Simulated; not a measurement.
# Simulated STM of Cu(100)-p(2x2)-Au, bridge site, part 3 of 3

Aim: Tersoff-Hamann images and vacuum spectra of Cu(100)-p(2x2)-Au, bridge site.

Plane-wave DFT, PBE, built-in PAW (the session's first sound run).

So far, work function, upper face (eV): step 2 (relaxing the slab) 4.62; step 3 (images and spectra) 4.63.

**4. Another functional: hamiltonian.xc = "rpbe"**

This step: plane-wave DFT, RPBE, built-in PAW; Tersoff-Hamann images, but for the change named below.

The geometry is kept and the functional is RPBE; other changes against the main runs: but for the change named below files.

input.yaml

```yaml
crystal:
  lattice:
    - [5.1053109602, 0.0, 0.0]
    - [0.0, 5.1053109602, 0.0]
    - [0.0, 0.0, 24.8317506077]
  atoms:
    - { symbol: Cu, position: [0.25, 0.25, 0.3423036955] }
    - { symbol: Cu, position: [0.25, 0.75, 0.3423036955] }
    - { symbol: Cu, position: [0.75, 0.25, 0.3423036955] }
    - { symbol: Cu, position: [0.75, 0.75, 0.3423036955] }
    - { symbol: Cu, position: [0.0, 0.0, 0.4149928921] }
    - { symbol: Cu, position: [0.0, 0.5, 0.4149928921] }
    - { symbol: Cu, position: [0.5, 0.0, 0.4149928921] }
    - { symbol: Cu, position: [0.5, 0.5, 0.4149928921] }
    - { symbol: Cu, position: [0.25, 0.2526267638, 0.4885488145] }
    - { symbol: Cu, position: [0.25, 0.7473732362, 0.4885488145] }
    - { symbol: Cu, position: [0.75, 0.2519819761, 0.4894604661] }
    - { symbol: Cu, position: [0.75, 0.7480180239, 0.4894604661] }
    - { symbol: Cu, position: [-0.0061699967, 0.0, 0.5599290887] }
    - { symbol: Cu, position: [0.0018826385, 0.5, 0.5631756992] }
    - { symbol: Cu, position: [0.5061699967, 0.0, 0.5599290887] }
    - { symbol: Cu, position: [0.4981173615, 0.5, 0.5631756992] }
    - { symbol: Au, position: [0.25, 0.0, 0.6444921886] }
kpoints:
  mp_grid: { grid: [12, 12, 1] }
hamiltonian:
  xc: rpbe
scf:
  occupations: { method: fermi_dirac, width: 0.05 }
  convergence: { dr2_threshold: 1.0e-09 }
  n_extra_bands: 33
efield:
  axis: 3
  dipole_correction: true
  ramp_position: 0.97
  ramp_width: 0.06
output:
  band_densities: [{ e_range: [-0.4, 0] }, { e_range: [0, 0.4] }]
  write_potential: true
  write_density: true
  volumetric_format: npy
```

Command:

```console
dft run input.yaml --threads 4 --pin off --max-ram 12288MiB --backend cpu --events-out ev --progress --plain --runs-dir out
```

Numbers of over 12 decimals in the logs are rounded to 6 here.

Output:

```text
[...]
Crystal: 17 atoms, lattice volume = 647.220 Å³
Basis set: ecut = 420 eV, 12643 PW (Γ)
Bands: 195, of which v1, the nominal top of the filled ones, is band 162 counted from 1 (161 counted from 0)
Symmetry: 4 space group operations
[...]
k-points: 49 of 144
[...]
SCF iter   1: F=—  HF=-119244.887857 eV  |F-HF|=—  |Δ(HF+E_count)|=         —  Δρ=5.84e-3  dr2=1.34e-1  ethr=1.77e-3  p=0.015 e·Å  D=4.24e-3 V/Å  ΔV_dip=-0.11 eV  dr2_dipole=4.60e-3  V_vac-E_F(+/−)=4.26/4.36 eV  ⟨swp⟩=6.9  Hψ=38503  notcnv=0  defer=755
[...]
SCF iter  14: F=-119244.888827 eV  HF=-119244.888827 eV  |F-HF|=2.59e-9  |Δ(HF+E_count)|=   2.68e-9  Δρ=2.09e-7  dr2=2.27e-10  ethr=1.00e-12  p=-0.020 e·Å  D=-5.67e-3 V/Å  ΔV_dip=0.14 eV  dr2_dipole=7.89e-12  V_vac-E_F(+/−)=4.47/4.33 eV  ⟨swp⟩=16.4  Hψ=43948  notcnv=0
SCF 1 converged in 14 iterations: F = -119244.888827 eV  dr2 = 2.27e-10
[...]
SCF converged after 14 iterations
Free energy (F): -119244.888827 eV
[...]
Internal energy: -119244.840105 eV  (E = F + TS)
E sigma→0 (E₀):  -119244.864466 eV
Entropy (-TS):   -0.048722 eV (-2.866 meV/atom)
Fermi energy:    2.486889 eV
Dipole field:    D = -0.005668 V/Å  (p = -0.020273 e·Å, saw-weighted, corrected)
Work function:   Φ+ = 4.4728 eV   Φ− = 4.3321 eV
[...]
--- Band table (eV; the first three rows and the last of 49) ---
  k-point 0: bands = [... 158 lower, 2.1643, 2.1767, 2.1806, 2.4532, 2.4533, 2.5022, 2.5442, 2.9363, ... 29 higher]
  k-point 1: bands = [... 158 lower, 1.7698, 2.2257, 2.2371, 2.5149, 2.5536, 2.7410, 3.0044, 3.0642, ... 29 higher]
  k-point 2: bands = [... 158 lower, 1.4174, 2.3716, 2.3791, 2.6521, 2.7184, 2.7887, 3.2287, 3.8281, ... 29 higher]
  k-point 48: bands = [... 158 lower, 1.3493, 1.3858, 1.4288, 2.0714, 2.7285, 2.8267, 2.8318, 3.5998, ... 29 higher]
--- Band densities, each state counted as filled ---
  window                                       electrons  max residual (eV)  cut levels
  e_range: [-0.4, 0]                            2.277778             3.9e-6           0
  e_range: [0, 0.4]                             2.430556             1.7e-5           0
```

Elapsed: 3.5 min, on 4 threads of Intel Xeon Platinum 8488C (Sapphire Rapids), shared host; peak memory 7.1 GiB.

This step gave:

* energy at zero smearing: -119244.8645 eV
* work function, upper face: 4.473 eV
* work function, lower face: 4.332 eV
* dipole along the normal: -0.02027 e·Å
* decay constant at -0.4 V: 1.191 Å⁻¹
* decay constant at +0.4 V: 1.172 Å⁻¹
* step between the vacuum levels: 0.1407 eV

Tip height over the top atom over a1 and a2. Constant current at the density 4.965e-05 e/Å^3, sample bias -0.4 V.

Ten even steps from '0' (1.79 Å) to '9' (3.46 Å):
```
899999999876555567
889999998876544567
788999988776544567
778888887765433456
677788777654322345
566777766543211234
455666655432111123
344555544321000012
344455444321000012
344555544321000012
455666655432111123
566777766543211234
677788777654322345
778888887765433456
788999988776544567
889999998876544567
899999999876555567
899999999876555567
```
Columns: a1 from 0 to 0.944; rows upwards: a2 from 0 to 0.944.

Tip height over the top atom over a1 and a2. Constant current at the density 6.303e-05 e/Å^3, sample bias +0.4 V.

Ten even steps from '_' (1.78 Å) to '@' (3.48 Å):
```
%%@@@@@@@@@@@@@@@@%%##**++++++++**##
%%%%@@@@@@@@@@@@%%%%##**++====++**##
##%%%%@@@@@@@@%%%%##****++====++****
####%%%%%%%%%%%%####**++==----==++**
**######%%%%######**++==--::::--==++
++****########****++==--::....::--==
==++++********++++==--::..____..::--
--====++++++++====--::..________..::
::--============--::::..________..::
--====++++++++====--::..________..::
==++++********++++==--::..____..::--
++****########****++==--::....::--==
**######%%%%######**++==--::::--==++
####%%%%%%%%%%%%####**++==----==++**
##%%%%@@@@@@@@%%%%##****++====++****
%%%%@@@@@@@@@@@@%%%%##**++====++**##
%%@@@@@@@@@@@@@@@@%%##**++++++++**##
%%@@@@@@@@@@@@@@@@%%##**++++++++**##
```
Columns: a1 from 0 to 0.944; rows upwards: a2 from 0 to 0.944.

The work function comes to 4.47 eV, -0.15 eV from the first level.

**5. Another functional: hamiltonian.xc = "lda"**

This step: plane-wave DFT, LDA, built-in PAW; Tersoff-Hamann images, but for the change named below.

The geometry is kept and the functional is LDA; other changes against the main runs: but for the change named below files.

input.yaml, as its differences from that of step 4:

```diff
@@ -26,3 +26,3 @@
 hamiltonian:
-  xc: rpbe
+  xc: lda
 scf:
```

Output:

```text
[...]
Crystal: 17 atoms, lattice volume = 647.220 Å³
Basis set: ecut = 420 eV, 12643 PW (Γ)
Bands: 195, of which v1, the nominal top of the filled ones, is band 162 counted from 1 (161 counted from 0)
Symmetry: 4 space group operations
[...]
k-points: 49 of 144
[...]
SCF iter   1: F=—  HF=-117748.441343 eV  |F-HF|=—  |Δ(HF+E_count)|=         —  Δρ=1.27e-2  dr2=5.19e-1  ethr=1.77e-3  p=0.015 e·Å  D=4.24e-3 V/Å  ΔV_dip=-0.11 eV  dr2_dipole=1.78e-3  V_vac-E_F(+/−)=4.73/4.83 eV  ⟨swp⟩=7.3  Hψ=39328  notcnv=0  defer=771
[...]
SCF iter  13: F=-117748.332655 eV  HF=-117748.332655 eV  |F-HF|=4.23e-9  |Δ(HF+E_count)|=   1.00e-9  Δρ=3.53e-7  dr2=6.18e-10  ethr=1.00e-12  p=-0.017 e·Å  D=-4.82e-3 V/Å  ΔV_dip=0.12 eV  dr2_dipole=1.88e-12  V_vac-E_F(+/−)=4.99/4.87 eV  ⟨swp⟩=16.7  Hψ=44364  notcnv=0
SCF 1 converged in 13 iterations: F = -117748.332655 eV  dr2 = 6.18e-10
[...]
SCF converged after 13 iterations
Free energy (F): -117748.332655 eV
[...]
Internal energy: -117748.284993 eV  (E = F + TS)
E sigma→0 (E₀):  -117748.308824 eV
Entropy (-TS):   -0.047661 eV (-2.804 meV/atom)
Fermi energy:    1.932076 eV
Dipole field:    D = -0.004817 V/Å  (p = -0.017229 e·Å, saw-weighted, corrected)
Work function:   Φ+ = 4.9884 eV   Φ− = 4.8688 eV
[...]
--- Band table (eV; the first three rows and the last of 49) ---
  k-point 0: bands = [... 158 lower, 1.6226, 1.6308, 1.6351, 1.9120, 1.9121, 1.9641, 2.0094, 2.4001, ... 29 higher]
  k-point 1: bands = [... 158 lower, 1.2289, 1.6815, 1.6885, 1.9761, 2.0161, 2.2187, 2.4647, 2.5202, ... 29 higher]
  k-point 2: bands = [... 158 lower, 0.8560, 1.8209, 1.8262, 2.1146, 2.1832, 2.2567, 2.6951, 3.2869, ... 29 higher]
  k-point 48: bands = [... 158 lower, 0.7829, 0.8242, 0.8678, 1.5093, 2.1585, 2.2611, 2.2670, 3.0384, ... 29 higher]
--- Band densities, each state counted as filled ---
  window                                       electrons  max residual (eV)  cut levels
  e_range: [-0.4, 0]                            2.277778             2.7e-6           0
  e_range: [0, 0.4]                             2.458333             3.0e-5           0
```

The job ended after 3.4 min (4 threads; peak memory 7 GiB; 13 min of CPU time).

Numbers from this step:

* energy at zero smearing: -117748.3088 eV
* work function, upper face: 4.988 eV
* work function, lower face: 4.869 eV
* dipole along the normal: -0.01723 e·Å
* decay constant at -0.4 V: 1.264 Å⁻¹
* decay constant at +0.4 V: 1.248 Å⁻¹
* step between the vacuum levels: 0.1196 eV

Tip height over the top atom over a1 and a2. Constant current at the density 3.641e-05 e/Å^3, sample bias -0.4 V.

Values in Å, 12 rows by 16 columns, each cell a mean:
```
3.19 3.30 3.37 3.41 3.43 3.41 3.36 3.29 3.16 3.02 2.86 2.71 2.65 2.72 2.87 3.04
3.12 3.23 3.30 3.35 3.36 3.35 3.30 3.22 3.09 2.95 2.78 2.63 2.57 2.64 2.80 2.96
2.96 3.08 3.16 3.20 3.22 3.20 3.15 3.07 2.94 2.78 2.61 2.45 2.39 2.47 2.63 2.80
2.78 2.90 2.99 3.03 3.05 3.03 2.98 2.89 2.76 2.60 2.42 2.26 2.20 2.28 2.44 2.61
2.52 2.65 2.74 2.79 2.80 2.78 2.73 2.64 2.49 2.33 2.16 2.02 1.97 2.03 2.18 2.35
2.39 2.51 2.60 2.65 2.67 2.65 2.59 2.50 2.36 2.20 2.04 1.92 1.88 1.93 2.05 2.22
2.48 2.60 2.69 2.74 2.76 2.74 2.68 2.59 2.45 2.29 2.12 1.99 1.94 1.99 2.13 2.30
2.68 2.80 2.89 2.94 2.95 2.93 2.88 2.79 2.65 2.49 2.31 2.16 2.11 2.17 2.33 2.51
2.92 3.04 3.12 3.16 3.18 3.16 3.11 3.03 2.90 2.74 2.56 2.41 2.35 2.42 2.58 2.76
3.07 3.18 3.25 3.30 3.31 3.30 3.25 3.17 3.04 2.89 2.72 2.57 2.51 2.58 2.74 2.91
3.18 3.28 3.36 3.40 3.41 3.40 3.35 3.27 3.15 3.01 2.84 2.69 2.63 2.70 2.86 3.02
3.21 3.32 3.39 3.43 3.45 3.43 3.39 3.31 3.19 3.04 2.88 2.73 2.67 2.74 2.90 3.06
```
Columns: a1 from 0 to 0.944; rows upwards: a2 from 0 to 0.944.

Tip height over the top atom over a1 and a2. Constant current at the density 4.797e-05 e/Å^3, sample bias +0.4 V.

Ten even steps from '0' (1.83 Å) to '9' (3.47 Å):
```
889999998876544567
889999998876544567
788999988765444456
778888887765433456
667788776654322345
566677666543211234
445566554432100123
334455443321000012
234444443211000011
334455443321000012
445566554432100123
566677666543211234
667788776654322345
778888887765433456
788999988765444456
889999998876544567
889999998876544567
899999999876544567
```
Columns: a1 from 0 to 0.944; rows upwards: a2 from 0 to 0.944.

The work function comes to 4.99 eV, +0.36 eV from the first level.

**6. The same run with other settings**

This step: plane-wave DFT, PBE, built-in PAW; Tersoff-Hamann images.

A run with a changed input: it repeats the earlier run that gave the images with kpoints.mp_grid.grid from [12, 12, 1] to [3, 3, 1]; its output block differs too.

input.yaml, as its differences from that of step 5:

```diff
@@ -24,5 +24,5 @@
 kpoints:
-  mp_grid: { grid: [12, 12, 1] }
+  mp_grid: { grid: [3, 3, 1] }
 hamiltonian:
-  xc: lda
+  xc: pbe
 scf:
```

Output:

```text
[...]
Crystal: 17 atoms, lattice volume = 647.220 Å³
Basis set: ecut = 420 eV, 12643 PW (Γ)
Bands: 195, of which v1, the nominal top of the filled ones, is band 162 counted from 1 (161 counted from 0)
Symmetry: 4 space group operations
[...]
k-points: 4 of 9
[...]
SCF iter   1: F=—  HF=-119146.562938 eV  |F-HF|=—  |Δ(HF+E_count)|=         —  Δρ=2.95e-3  dr2=2.81e-1  ethr=1.77e-3  p=0.015 e·Å  D=4.24e-3 V/Å  ΔV_dip=-0.11 eV  dr2_dipole=1.50e-2  V_vac-E_F(+/−)=4.24/4.35 eV  ⟨swp⟩=7.0  Hψ=3111  notcnv=0  defer=69
[...]
SCF iter  14: F=-119146.557731 eV  HF=-119146.557731 eV  |F-HF|=1.72e-9  |Δ(HF+E_count)|=   3.36e-9  Δρ=2.48e-7  dr2=3.58e-10  ethr=1.00e-12  p=-0.023 e·Å  D=-6.30e-3 V/Å  ΔV_dip=0.16 eV  dr2_dipole=1.12e-11  V_vac-E_F(+/−)=4.71/4.55 eV  ⟨swp⟩=17.8  Hψ=3504  notcnv=0
SCF 1 converged in 14 iterations: F = -119146.557731 eV  dr2 = 3.58e-10
[...]
SCF converged after 14 iterations
Free energy (F): -119146.557731 eV
[...]
Internal energy: -119146.499511 eV  (E = F + TS)
E sigma→0 (E₀):  -119146.528621 eV
Entropy (-TS):   -0.058221 eV (-3.425 meV/atom)
Fermi energy:    2.316913 eV
Dipole field:    D = -0.006298 V/Å  (p = -0.022526 e·Å, saw-weighted, corrected)
Work function:   Φ+ = 4.7101 eV   Φ− = 4.5537 eV
[...]
--- Band table (eV) ---
  k-point 0: bands = [... 158 lower, 1.8586, 1.8672, 1.8707, 2.1742, 2.1743, 2.2315, 2.2695, 2.7057, ... 29 higher]
  k-point 1: bands = [... 158 lower, 1.4020, 2.0039, 2.4243, 2.4461, 3.1597, 3.1946, 3.4578, 3.5814, ... 29 higher]
  k-point 2: bands = [... 158 lower, 1.4769, 2.0664, 2.4272, 2.4371, 3.1895, 3.2253, 3.3821, 3.5834, ... 29 higher]
  k-point 3: bands = [... 158 lower, 1.0654, 1.0986, 1.2640, 1.9870, 2.4360, 2.6068, 2.8761, 3.9249, ... 29 higher]
--- Band densities, each state counted as filled ---
  window                                       electrons  max residual (eV)  cut levels
  e_range: [-0.4, 0]                            2.666667             1.9e-6           0
  e_range: [0, 0.4]                             3.777778             1.9e-5           0
```

Run time: 19 s. Hardware: 4 threads; peak memory 2.4 GiB; 64 s of CPU time.

| quantity | this run | earlier run | difference |
| --- | --- | --- | --- |
| work function, upper face (eV) | 4.710 | 4.625 | 0.085 |
| work function, lower face (eV) | 4.554 | 4.509 | 0.045 |
| dipole along the normal (e·Å) | -0.02253 | -0.01672 | -0.0058 |
| decay constant at -0.4 V (Å⁻¹) | 1.226 | 1.214 | 0.012 |
| corrugation at -0.4 V, setpoint from 3 Å (Å) | 1.412 | 1.665 | -0.25 |
| decay constant at +0.4 V (Å⁻¹) | 1.066 | 1.195 | -0.13 |
| corrugation at +0.4 V, setpoint from 3 Å (Å) | 1.483 | 1.686 | -0.20 |

What moves beyond 0.01 in its unit (for the dipole 0.5 % and 5e-5 e·Å, for corrugations under 0.1 Å a tenth of their size): dipole along the normal (-0.00581 e·Å), corrugation at -0.4 V, setpoint from 3 Å (-0.253 Å), corrugation at +0.4 V, setpoint from 3 Å (-0.203 Å), decay constant at +0.4 V (-0.13 Å⁻¹) and work function, upper face (+0.0851 eV), among others.

The change shows in the results, which are not taken further.

**7. Varying the input**

Another changed input: it repeats the earlier run that gave the images with kpoints.mp_grid.grid from [12, 12, 1] to [15, 15, 1] and basis.ecutwfc to 250 eV; its output block differs too.

input.yaml, as its differences from that of step 6:

```diff
@@ -24,3 +24,3 @@
 kpoints:
-  mp_grid: { grid: [3, 3, 1] }
+  mp_grid: { grid: [15, 15, 1] }
 hamiltonian:
@@ -41 +41,3 @@
   volumetric_format: npy
+basis:
+  ecutwfc: "250 eV"
```

Output:

```text
Warning: basis.ecutwfc = 250 eV is below the records' recommended 420 eV, and the density's cutoff is lower with it unless basis.ecutrho_ratio is high enough to keep the records' density cutoff: compare with a run at a higher cutoff
[...]
Crystal: 17 atoms, lattice volume = 647.220 Å³
Basis set: ecut = 250 eV, 5849 PW (Γ)
Bands: 195, of which v1, the nominal top of the filled ones, is band 162 counted from 1 (161 counted from 0)
Symmetry: 4 space group operations
[...]
k-points: 64 of 225
[...]
SCF iter   1: F=—  HF=-119109.459544 eV  |F-HF|=—  |Δ(HF+E_count)|=         —  Δρ=2.64e-2  dr2=1.79e0  ethr=1.77e-3  p=0.015 e·Å  D=4.29e-3 V/Å  ΔV_dip=-0.11 eV  dr2_dipole=4.87e-3  V_vac-E_F(+/−)=4.25/4.36 eV  ⟨swp⟩=6.6  Hψ=49663  notcnv=0  defer=1020
[...]
SCF iter  15: F=-119105.247447 eV  HF=-119105.247447 eV  |F-HF|=4.66e-10  |Δ(HF+E_count)|=  3.64e-10  Δρ=3.21e-7  dr2=5.45e-10  ethr=1.00e-12  p=-0.037 e·Å  D=-1.02e-2 V/Å  ΔV_dip=0.25 eV  dr2_dipole=1.27e-12  V_vac-E_F(+/−)=4.77/4.52 eV  ⟨swp⟩=14.8  Hψ=49323  notcnv=0
WARN: efield: at this solve's end the planar-averaged density reaches 8.66e-5 e/Å³ inside the ramp window [0.9297, 0.0703] (bound 1e-5 e/Å³), and -4.83e-5 e/Å³ on another of its planes; by the running means of the window's planes the mean density over a ramp is at most 3.46e-5 e/Å³, which is held to the bound (the quickstart, § The vacuum guard, A window that rings); the window's nearer edge stands 6.76 Å from this s [...]
SCF 1 converged in 15 iterations: F = -119105.247447 eV  dr2 = 5.45e-10
[...]
SCF converged after 15 iterations
Free energy (F): -119105.247447 eV
[...]
Internal energy: -119105.205378 eV  (E = F + TS)
E sigma→0 (E₀):  -119105.226413 eV
Entropy (-TS):   -0.042069 eV (-2.475 meV/atom)
Fermi energy:    2.211358 eV
Dipole field:    D = -0.010224 V/Å  (p = -0.036569 e·Å, saw-weighted, corrected)
Work function:   Φ+ = 4.7713 eV   Φ− = 4.5181 eV
[...]
Vacuum region:   at the solve's end the planar-averaged density reaches 8.66e-5 e/Å³ inside the ramp window [0.9297, 0.0703] (bound 1e-5 e/Å³), and -4.83e-5 e/Å³ on another of its planes; by the running means of the window's planes the mean density over a ramp is at most 3.46e-5 e/Å³, which is held to the bound (the quickstart, § The vacuum guard, A window that rings)
[...]
--- Band table (eV; the first three rows and the last of 64) ---
  k-point 0: bands = [... 158 lower, 1.8372, 1.8393, 1.8453, 2.2048, 2.2053, 2.2771, 2.3205, 2.7490, ... 29 higher]
  k-point 1: bands = [... 158 lower, 1.6245, 1.8708, 1.8735, 2.2510, 2.3109, 2.5269, 2.5969, 2.8030, ... 29 higher]
  k-point 2: bands = [... 158 lower, 1.1486, 1.9601, 1.9609, 2.3925, 2.4247, 2.5968, 2.9401, 3.2394, ... 29 higher]
  k-point 63: bands = [... 158 lower, 0.8513, 0.9472, 1.0969, 1.6656, 2.3038, 2.4862, 2.7502, 3.3395, ... 29 higher]
--- Band densities, each state counted as filled ---
  window                                       electrons  max residual (eV)  cut levels
  e_range: [-0.4, 0]                            2.080000             3.5e-6           0
  e_range: [0, 0.4]                             2.293333             1.6e-5           0
```

Wall time 2.4 min (4 threads); peak memory 4.2 GiB.

| quantity | this run | earlier run | difference |
| --- | --- | --- | --- |
| work function, upper face (eV) | 4.771 | 4.625 | 0.15 |
| work function, lower face (eV) | 4.518 | 4.509 | 0.0091 |
| dipole along the normal (e·Å) | -0.03657 | -0.01672 | -0.020 |
| decay constant at -0.4 V (Å⁻¹) | 1.193 | 1.214 | -0.021 |
| corrugation at -0.4 V, setpoint from 3 Å (Å) | 1.579 | 1.665 | -0.086 |
| decay constant at +0.4 V (Å⁻¹) | 1.181 | 1.195 | -0.015 |
| corrugation at +0.4 V, setpoint from 3 Å (Å) | 1.667 | 1.686 | -0.019 |

What moves beyond 0.01 in its unit (for the dipole 0.5 % and 5e-5 e·Å, for corrugations under 0.1 Å a tenth of their size): dipole along the normal (-0.0199 e·Å), work function, upper face (+0.146 eV), corrugation at -0.4 V, setpoint from 3 Å (-0.0858 Å), decay constant at -0.4 V (-0.0213 Å⁻¹) and corrugation at +0.4 V, setpoint from 3 Å (-0.0192 Å), among others.

With this change the program also warns of density in the ramp of the sawtooth; these numbers are not the system's.

**8. Outcome**

```
work function                                                          : 4.63 eV
filled states, sample bias -0.05 V, setpoint the mean density at 3 Å   : corrugation 1.8 Å, highest over Au
filled states, sample bias -0.05 V, setpoint the mean density at 4.5 Å : corrugation 1.1 Å, highest over Au
filled states, sample bias -0.4 V, setpoint the mean density at 3 Å    : corrugation 1.7 Å, highest over Au
filled states, sample bias -0.4 V, setpoint the mean density at 4.5 Å  : corrugation 0.97 Å, highest over Au
filled states, sample bias -1.2 V, setpoint the mean density at 3 Å    : corrugation 1.7 Å, highest over Au
filled states, sample bias -1.2 V, setpoint the mean density at 4.5 Å  : corrugation 0.90 Å, highest over Au
empty states, sample bias +0.05 V, setpoint the mean density at 3 Å    : corrugation 1.1 Å, highest over Au
empty states, sample bias +0.05 V, setpoint the mean density at 4.5 Å  : corrugation 0.61 Å, highest over Au
empty states, sample bias +0.4 V, setpoint the mean density at 3 Å     : corrugation 1.7 Å, highest over Au
empty states, sample bias +0.4 V, setpoint the mean density at 4.5 Å   : corrugation 1.0 Å, highest over Au
empty states, sample bias +1.2 V, setpoint the mean density at 3 Å     : corrugation 1.6 Å, highest over Au
empty states, sample bias +1.2 V, setpoint the mean density at 4.5 Å   : corrugation 0.80 Å, highest over Au
```

What this shows: The bright spots lie over Au in the filled states and over Au in the empty states, with corrugations from 0.61 to 1.8 Å. Between 3 and 5 Å the density falls as exp(−2κz) with κ from 1.06 to 1.24 Å⁻¹, so the current drops by a factor of 8.4 to 12 per ångström. Windows of 0.1 eV or less hold few states of the mesh, so their images are sensitive to sampling. The Tersoff-Hamann model takes an s-wave tip and leaves out forces between tip and sample. The in-plane cell was held at the value typed in, not relaxed. Spin-orbit coupling is left out, which matters for the bands of elements this heavy.

[Logs are printed without paths, hosts, clocks, repeated set-up lines and the standing remarks that a program may print on its own settings, such as how far it seeks lower states.]

[Hosts, paths, dates, database ids (printed as entryN), source tags and the programs' standing remarks are cut or masked in the printed files.]
